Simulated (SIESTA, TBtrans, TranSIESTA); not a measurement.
**Green-function transport: CO in line between two Pb chains (relaxed at zero bias, lead layers held)**

Aim: the current through CO in line between two Pb chains (relaxed at zero bias, lead layers held) as the bias grows, with the potential solved under bias. The current runs along the third cell vector; the first and last atoms are layers of the leads.

Calculated with SIESTA 5.4.2, TranSIESTA 5.4.2 and TBtrans 5.4.2; PBE, numerical atomic orbitals (DZP), PseudoDojo norm-conserving files converted to PSML; Green functions with half-infinite leads, in the first sound run; inputs show where later runs differ.

**1. The structure**

The cell holds 12 atoms: 10 Pb, 1 C and 1 O. Cell: a = 9.000 Å, b = 9.000 Å, c = 31.290 Å, α = 90.0°, β = 90.0°, γ = 90.0°. Regions: left electrode layer, 3 atoms (3 Pb); scattering region, 6 atoms (4 Pb, 1 C and 1 O); right electrode layer, 3 atoms (3 Pb). Vacuum lies along a and b. The structure's axis is c.

As a file:

```cif
data_structure
_symmetry_space_group_name_H-M 'P 1'
_symmetry_Int_Tables_number 1
_cell_length_a 9.0000
_cell_length_b 9.0000
_cell_length_c 31.2903
_cell_angle_alpha 90.000
_cell_angle_beta 90.000
_cell_angle_gamma 90.000
_cell_volume 2534.51
loop_
_atom_site_label
_atom_site_type_symbol
_atom_site_fract_x
_atom_site_fract_y
_atom_site_fract_z
_atom_site_occupancy
Pb1 Pb 0.50000 0.50000 0.04634 1
Pb2 Pb 0.50000 0.50000 0.13902 1
Pb3 Pb 0.50000 0.50000 0.23170 1
Pb4 Pb 0.50000 0.50000 0.32438 1
Pb5 Pb 0.50000 0.50000 0.41706 1
C6 C 0.50000 0.50000 0.48322 1
O7 O 0.50000 0.50000 0.52030 1
Pb8 Pb 0.50000 0.50000 0.58294 1
Pb9 Pb 0.50000 0.50000 0.67562 1
Pb10 Pb 0.50000 0.50000 0.76830 1
Pb11 Pb 0.50000 0.50000 0.86098 1
Pb12 Pb 0.50000 0.50000 0.95366 1
```

**2. Relaxing the channel**

The cell was put together by a script, and a conductance hangs on how the channel binds, so the channel relaxes first, in a cell of fixed length. The input lists the atoms that are held; the electrode layers are among them, since they must match the electrode run.

RELAX.fdf

```
SystemLabel RELAX
NumberOfAtoms 12
NumberOfSpecies 3
%block ChemicalSpeciesLabel
  1 82 Pb
  2 6 C
  3 8 O
%endblock ChemicalSpeciesLabel
LatticeConstant 1.0 Ang
%block LatticeVectors
  9.000000 0.000000 0.000000
  0.000000 9.000000 0.000000
  0.000000 0.000000 31.290300
%endblock LatticeVectors
AtomicCoordinatesFormat Ang
%block AtomicCoordinatesAndAtomicSpecies
  4.500000 4.500000 1.450000 1
  4.500000 4.500000 4.350000 1
  4.500000 4.500000 7.250000 1
  4.500000 4.500000 10.150000 1
  4.500000 4.500000 13.050000 1
  4.500000 4.500000 15.120200 2
  4.500000 4.500000 16.280200 3
  4.500000 4.500000 18.240300 1
  4.500000 4.500000 21.140300 1
  4.500000 4.500000 24.040300 1
  4.500000 4.500000 26.940300 1
  4.500000 4.500000 29.840300 1
%endblock AtomicCoordinatesAndAtomicSpecies
XC.Functional GGA
XC.Authors PBE
PAO.BasisSize DZP
PAO.EnergyShift 0.01 Ry
PAO.SplitNorm 0.15
Mesh.Cutoff 300 Ry
ElectronicTemperature 800 K
Spin non-polarized
MaxSCFIterations 100
SCF.MustConverge false
SCF.DM.Tolerance 0.0002
SCF.H.Tolerance 0.002 eV
SCF.Mixer.Method Pulay
SCF.Mixer.Weight 0.1
SCF.Mixer.History 10
WriteMullikenPop 1
%block kgrid.MonkhorstPack
  1 0 0 0.0
  0 1 0 0.0
  0 0 3 0.0
%endblock kgrid.MonkhorstPack
MD.TypeOfRun Broyden
MD.Steps 40
MD.MaxForceTol 0.05 eV/Ang
MD.MaxDispl 0.15 Ang
Geometry.Must.Converge false
WriteForces true
WriteMDXmol true
%block Geometry.Constraints
  atom [1 -- 3]
  atom [10 -- 12]
%endblock Geometry.Constraints
```

Launch:

```
> OMP_NUM_THREADS=1 mpirun -n 4 siesta RELAX.fdf > relax.out
```

What it wrote:

```text
[set-up: chosen lines alone; mixer, timer, moment and ruler lines and repeats of a warning are left out throughout]
                           *  WELCOME TO SIESTA  *
reinit: Reading from file RELAX.fdf
reinit: System Label: RELAX
Semicore shell(s) with 10 electrons included in the valence for Pb
%block PAO.Basis                 # Define Basis set
# WARNING: This information might be incomplete!
Pb                    4                    # Species label, number of l-shells
 n=6   0   2                         # n, l, Nzeta
   5.458      3.944
   1.000      1.000
 n=6   1   2                         # n, l, Nzeta
   7.641      5.652
   1.000      1.000
 n=5   2   1                         # n, l, Nzeta
   3.677
   1.000
 n=6   2   1                         # n, l, Nzeta
   7.641
   1.000
C                     2                    # Species label, number of l-shells
 n=2   0   2                         # n, l, Nzeta
   4.484      3.048
   1.000      1.000
 n=2   1   2 P   1                   # n, l, Nzeta, Polarization, NzetaPol
   5.436      3.692
   1.000      1.000
O                     2                    # Species label, number of l-shells
 n=2   0   2                         # n, l, Nzeta
   3.532      2.299
   1.000      1.000
 n=2   1   2 P   1                   # n, l, Nzeta, Polarization, NzetaPol
   4.300      2.782
   1.000      1.000
%endblock PAO.Basis
siesta: System type = chain
initatomlists: Number of atoms, orbitals, and projectors:     12   206   201
redata: Spin configuration                          = none
redata: Mesh Cutoff                                 =   300.0000 Ry
redata: Max. number of SCF Iter                     =      100
Total number of electrons:   150.000000
siesta: k-grid: Number of k-points = 2
  [ 1 -- 3 ]
  [ 10 -- 12 ]
                        Begin Broyden opt. move =      0
Attempting to read DM from file... Failed...
InitMesh: MESH = 96 x 96 x 360 = 3317760
InitMesh: Mesh cutoff (required, used) =   300.000   314.456 Ry
[...]
iscf     Eharris(eV)        E_KS(eV)     FreeEng(eV)     dDmax    Ef(eV) dHmax(eV)
   scf:    1   -19727.720043   -19730.156949   -19730.307068  1.010589 -3.271516 10.309923
   scf:    2   -19730.109608   -19733.440746   -19733.605685  0.196712 -3.319765  6.157188
   scf:    3   -19731.642399   -19734.324716   -19734.492706  0.100190 -3.355015  4.829338
   scf:    4   -19735.213220   -19735.145566   -19735.315795  0.045236 -3.396672  2.476702
   scf:    5   -19735.698649   -19735.475773   -19735.649874  0.073925 -3.535130  1.726223
   scf:    6   -19735.481597   -19735.548212   -19735.723760  0.039674 -3.650432  1.416517
   scf:    7   -19735.638733   -19735.642682   -19735.818433  0.029016 -3.707358  0.664468
   scf:    8   -19735.665916   -19735.657626   -19735.833948  0.009650 -3.729805  0.234834
   scf:    9   -19735.664332   -19735.662723   -19735.839131  0.008949 -3.729527  0.066363
   scf:   10   -19735.663053   -19735.663011   -19735.839660  0.002485 -3.727081  0.042463
   scf:   11   -19735.663274   -19735.663165   -19735.839882  0.000933 -3.723809  0.045102
   scf:   12   -19735.663798   -19735.663525   -19735.840102  0.000948 -3.717954  0.015676
[... 280 or more further cycles, with the geometry moves between them ...]
   scf:   14   -19736.851459   -19736.851454   -19737.047196  0.000151 -3.760048  0.001767
SCF Convergence by DM+H criterion
max |DM_out - DM_in|         :     0.0001511973
max |H_out - H_in|      (eV) :     0.0017670904
SCF cycle converged after 14 iterations
[...]
siesta: E_KS(eV) =           -19736.8515
[...]
Max    0.575264    constrained
[...]
Begin Broyden opt. move =     21
[...]
InitMesh: MESH = 96 x 96 x 360 = 3317760
InitMesh: Mesh cutoff (required, used) =   300.000   314.456 Ry
[...]
iscf     Eharris(eV)        E_KS(eV)     FreeEng(eV)     dDmax    Ef(eV) dHmax(eV)
   scf:    1   -19736.256518   -19736.632303   -19736.827109  0.035247 -3.766913  2.451343
   scf:    2   -19419.620119   -19632.693723   -19632.825717  0.465927 -3.731055 37.393093
   scf:    3   -19741.623561   -19736.831099   -19737.026496  0.446276 -3.759168  0.738242
   scf:    4   -19736.839700   -19736.849168   -19737.043810  0.010413 -3.761270  0.256009
   scf:    5   -19736.853287   -19736.854086   -19737.048746  0.004016 -3.761629  0.067425
   scf:    6   -19736.854227   -19736.854487   -19737.049023  0.001527 -3.762287  0.090307
   scf:    7   -19736.854642   -19736.854653   -19737.049240  0.001052 -3.762585  0.011264
   scf:    8   -19736.854537   -19736.854597   -19737.049249  0.000181 -3.762822  0.008946
   scf:    9   -19736.854477   -19736.854538   -19737.049258  0.000274 -3.763101  0.004637
   scf:   10   -19736.854528   -19736.854533   -19737.049262  0.000303 -3.763396  0.001665
   scf:   11   -19736.854540   -19736.854537   -19737.049262  0.000039 -3.763416  0.001752
SCF Convergence by DM+H criterion
max |DM_out - DM_in|         :     0.0000394759
max |H_out - H_in|      (eV) :     0.0017517724
SCF cycle converged after 11 iterations
[...]
siesta: E_KS(eV) =           -19736.8545
[...]
Max    0.032034    constrained
[...]
outcoor: Relaxed atomic coordinates (Ang):
[...]
siesta: Final energy (eV):
siesta:  Band Struct. =   -2537.478022
siesta:       Kinetic =    9799.064626
siesta:       Hartree =   12660.993692
siesta:         Edftu =       0.000000
siesta:       Eso     =       0.000000
siesta:    Ext. field =       0.000000
siesta:         Exch. =   -5247.020580
siesta:         Corr. =    -352.091217
siesta:     Bulk bias =       0.000000
siesta:   Exch.-corr. =   -5599.111798
siesta:  Ion-electron =  -34394.196791
siesta:       Ion-ion =   -2203.604265
siesta:       Ekinion =       0.000000
siesta: D3 dispersion =       0.000000
siesta:         Total =  -19736.854537
siesta:         Fermi =      -3.763416
siesta: Atomic forces (eV/Ang):
siesta:      1   -0.000000   -0.000000    0.291250
siesta:      2    0.000000    0.000000    0.141185
siesta:      3   -0.000000   -0.000000   -1.193888
siesta:      4   -0.000000   -0.000000   -0.008867
siesta:      5   -0.000000    0.000000   -0.000769
siesta:      6    0.000000    0.000000   -0.009929
siesta:      7   -0.000000    0.000000   -0.032034
siesta:      8   -0.000000    0.000000    0.007202
siesta:      9   -0.000000   -0.000000   -0.008834
siesta:     10    0.000000   -0.000000    1.027915
siesta:     11   -0.000000   -0.000000   -0.065121
siesta:     12    0.000000    0.000000   -0.154330
siesta: ----------------------------------------
siesta:    Tot   -0.000000    0.000000   -0.006221
[...]
WARNING: BASIS_ENTHALPY and BASIS_HARRIS_ENTHALPY files are deprecated. They will be removed in future releases.
[...]
Mulliken Atomic Populations:
Atom #   charge [q] valence [e]  Species
     1     0.010365   13.989635  Pb
     2    -0.020720   14.020720  Pb
     3    -0.024380   14.024380  Pb
     4    -0.043034   14.043034  Pb
     5     0.055813   13.944187  Pb
     6    -0.234393    4.234393  C
     7     0.212027    5.787973  O
     8     0.171729   13.828271  Pb
     9    -0.105573   14.105573  Pb
    10    -0.020605   14.020605  Pb
    11    -0.005743   14.005743  Pb
    12     0.004514   13.995486  Pb
--------------------
 Total    -0.000000
[...]
Job completed
Job completed
```

Run time: 4.8 min. Hardware: 4 MPI ranks of Arm Neoverse V2, shared host; peak memory 1.3 GiB.

Relaxation path:

```tsv
step	energy less that of the first step (eV)
1	0.0000
2	-0.4290
3	-0.8242
4	-0.9988
5	-1.1145
6	-1.1817
7	-1.1528
8	-1.1321
9	-1.1350
10	-1.1442
11	-1.1517
12	-1.0090
13	-1.0065
14	-1.1850
15	-1.1882
16	-1.1901
17	-1.1853
18	-1.1480
19	-1.1366
20	-1.1791
21	-1.1879
```

The atoms that moved most (Å):

```tsv
atom	dx	dy	dz	length
Pb8	0.000	0.000	0.338	0.338
Pb5	0.000	0.000	-0.229	0.229
Pb9	0.000	0.000	0.180	0.180
C6	0.000	0.000	-0.142	0.142
Pb4	0.000	0.000	-0.108	0.108
O7	0.000	0.000	-0.106	0.106
```

Final coordinates:

```xyz
12
Lattice="9.0000 0.0000 0.0000 0.0000 9.0000 0.0000 0.0000 0.0000 31.2903" Properties=species:S:1:pos:R:3
Pb    4.5000    4.5000    1.4500
Pb    4.5000    4.5000    4.3500
Pb    4.5000    4.5000    7.2500
Pb    4.5000    4.5000   10.0421
Pb    4.5000    4.5000   12.8207
C     4.5000    4.5000   14.9785
O     4.5000    4.5000   16.1743
Pb    4.5000    4.5000   18.5784
Pb    4.5000    4.5000   21.3207
Pb    4.5000    4.5000   24.0403
Pb    4.5000    4.5000   26.9403
Pb    4.5000    4.5000   29.8403
```

Numbers from this step:

```
free energy                            : -19737.0493 eV
Fermi energy                           : -3.763 eV
orbitals                               : 206
largest force component on a free atom : 0.03203 eV/Å
geometry steps                         : 22
```

The path lists 21 of the run's 22 geometries; the energy of the last one is missing from the table. From the first geometry to the last the energy changes by -1.19 eV.

**3. The electrode**

This step: PBE, numerical atomic orbitals (DZP), PseudoDojo norm-conserving files converted to PSML; periodic bulk run (SIESTA 5.4.2).

System of this step: principal layer of the lead. The cell holds 3 atoms: 3 Pb. Its edges and angles: a = 9.000 Å, b = 9.000 Å, c = 8.700 Å, α = 90.0°, β = 90.0°, γ = 90.0°. Vacuum lies along a and b. The structure's axis is c.

First the electrode alone: a periodic run of one principal layer, saved for the self-energies. Its Fermi level is the reference for all that follows.

ELEC.fdf

```
SystemLabel ELEC
NumberOfAtoms 3
NumberOfSpecies 3
%block ChemicalSpeciesLabel
  1 82 Pb
  2 6 C
  3 8 O
%endblock ChemicalSpeciesLabel
LatticeConstant 1.0 Ang
%block LatticeVectors
  9.000000 0.000000 0.000000
  0.000000 9.000000 0.000000
  0.000000 0.000000 8.700000
%endblock LatticeVectors
AtomicCoordinatesFormat Ang
%block AtomicCoordinatesAndAtomicSpecies
  4.500000 4.500000 1.450000 1
  4.500000 4.500000 4.350000 1
  4.500000 4.500000 7.250000 1
%endblock AtomicCoordinatesAndAtomicSpecies
XC.Functional GGA
XC.Authors PBE
PAO.BasisSize DZP
PAO.EnergyShift 0.01 Ry
PAO.SplitNorm 0.15
Mesh.Cutoff 300 Ry
ElectronicTemperature 300 K
Spin non-polarized
MaxSCFIterations 200
SCF.MustConverge true
SCF.DM.Tolerance 0.0001
SCF.H.Tolerance 0.001 eV
SCF.Mixer.Method Pulay
SCF.Mixer.Weight 0.1
SCF.Mixer.History 10
WriteMullikenPop 1
%block kgrid.MonkhorstPack
  1 0 0 0.0
  0 1 0 0.0
  0 0 36 0.0
%endblock kgrid.MonkhorstPack
Diag.ParallelOverK true
TS.HS.Save true
TS.DE.Save true
```

Launch:

```
> OMP_NUM_THREADS=1 mpirun -n 4 siesta ELEC.fdf > main.lead.out
```

What it wrote:

```text
[set-up: chosen lines alone; mixer, timer, moment and ruler lines and repeats of a warning are left out throughout]
                           *  WELCOME TO SIESTA  *
reinit: Reading from file ELEC.fdf
reinit: System Label: ELEC
Semicore shell(s) with 10 electrons included in the valence for Pb
%block PAO.Basis                 # Define Basis set
# WARNING: This information might be incomplete!
Pb                    4                    # Species label, number of l-shells
 n=6   0   2                         # n, l, Nzeta
   5.458      3.944
   1.000      1.000
 n=6   1   2                         # n, l, Nzeta
   7.641      5.652
   1.000      1.000
 n=5   2   1                         # n, l, Nzeta
   3.677
   1.000
 n=6   2   1                         # n, l, Nzeta
   7.641
   1.000
C                     2                    # Species label, number of l-shells
 n=2   0   2                         # n, l, Nzeta
   4.484      3.048
   1.000      1.000
 n=2   1   2 P   1                   # n, l, Nzeta, Polarization, NzetaPol
   5.436      3.692
   1.000      1.000
O                     2                    # Species label, number of l-shells
 n=2   0   2                         # n, l, Nzeta
   3.532      2.299
   1.000      1.000
 n=2   1   2 P   1                   # n, l, Nzeta, Polarization, NzetaPol
   4.300      2.782
   1.000      1.000
%endblock PAO.Basis
siesta: System type = chain
initatomlists: Number of atoms, orbitals, and projectors:      3    54    54
redata: Spin configuration                          = none
redata: Mesh Cutoff                                 =   300.0000 Ry
redata: Max. number of SCF Iter                     =      200
Total number of electrons:    42.000000
siesta: k-grid: Number of k-points = 19
Attempting to read DM from file... Failed...
InitMesh: MESH = 96 x 96 x 96 = 884736
InitMesh: Mesh cutoff (required, used) =   300.000   314.456 Ry
[...]
iscf     Eharris(eV)        E_KS(eV)     FreeEng(eV)     dDmax    Ef(eV) dHmax(eV)
   scf:    1    -5741.314716    -5737.944500    -5737.953474  0.718326 -3.265424  2.944022
   scf:    2    -5738.108821    -5738.027932    -5738.036385  0.018169 -3.353675  2.481506
   scf:    3    -5738.357346    -5738.214787    -5738.223770  0.073740 -3.775687  0.291093
   scf:    4    -5738.213376    -5738.215439    -5738.224450  0.017160 -3.863252  0.269577
   scf:    5    -5738.220478    -5738.218474    -5738.227326  0.011928 -3.773615  0.030593
   scf:    6    -5738.218544    -5738.218510    -5738.227337  0.000506 -3.770484  0.017097
   scf:    7    -5738.218411    -5738.218462    -5738.227352  0.000382 -3.770516  0.003764
mix: Pulay -- inversion failed, > SVD [rank/size] 4 / 6
   scf:    8    -5738.218467    -5738.218465    -5738.227352  0.000028 -3.770300  0.003346
   scf:    9    -5738.218468    -5738.218466    -5738.227353  0.000019 -3.770203  0.002976
   scf:   10    -5738.218469    -5738.218467    -5738.227353  0.000016 -3.770119  0.002651
   scf:   11    -5738.218470    -5738.218469    -5738.227353  0.000015 -3.770043  0.002361
   scf:   12    -5738.218471    -5738.218470    -5738.227353  0.000026 -3.769878  0.001617
   scf:   13    -5738.218486    -5738.218478    -5738.227353  0.000099 -3.769421  0.000070
SCF Convergence by DM+H criterion
max |DM_out - DM_in|         :     0.0000985755
max |H_out - H_in|      (eV) :     0.0000701252
SCF cycle converged after 13 iterations
[...]
siesta: E_KS(eV) =            -5738.2185
[...]
Max    0.000000    constrained
[...]
siesta: Final energy (eV):
siesta:  Band Struct. =    -713.163258
siesta:       Kinetic =    2818.244432
siesta:       Hartree =    3540.471826
siesta:         Edftu =       0.000000
siesta:       Eso     =       0.000000
siesta:    Ext. field =       0.000000
siesta:         Exch. =   -1526.848536
siesta:         Corr. =    -102.103084
siesta:     Bulk bias =       0.000000
siesta:   Exch.-corr. =   -1628.951620
siesta:  Ion-electron =   -9689.238733
siesta:       Ion-ion =    -778.744383
siesta:       Ekinion =       0.000000
siesta: D3 dispersion =       0.000000
siesta:         Total =   -5738.218478
siesta:         Fermi =      -3.769421
[...]
WARNING: BASIS_ENTHALPY and BASIS_HARRIS_ENTHALPY files are deprecated. They will be removed in future releases.
[...]
Mulliken Atomic Populations:
Atom #   charge [q] valence [e]  Species
     1    -0.000000   14.000000  Pb
     2     0.000000   14.000000  Pb
     3     0.000000   14.000000  Pb
--------------------
 Total    -0.000000
[...]
Job completed
Job completed
```

Run time: 4.7 s. Hardware: 4 MPI ranks; peak memory 0.82 GiB.

Numbers from this step:

```yaml
free_energy: -5738.2274 eV
fermi_energy: -3.769 eV
orbitals: 54
largest_coupling_past_the_next_principal_layer: 0 eV
```

SIESTA lists orbital radii in bohr. The longest on the lead's atoms, 7.64 bohr, is 4.04 Å, so two such orbitals overlap up to 8.09 Å; the nearest atoms of layers two apart are 11.60 Å apart. The projectors of the pseudopotentials let the Hamiltonian reach a little farther than the overlap.

A principal layer may touch only the next one. The stored Hamiltonian has no element past the next layer.

[end of part 1 of 5]

[Logs are printed without paths, hosts, clocks, repeated set-up lines and the standing remarks that a program may print on its own settings, such as how far it seeks lower states.]

[Hosts, paths, dates, database ids (printed as entryN), source tags and the programs' standing remarks are cut or masked in the printed files.]

[The hand estimate by Mott's formula is printed only where it lies within 25 % of the full integral.]
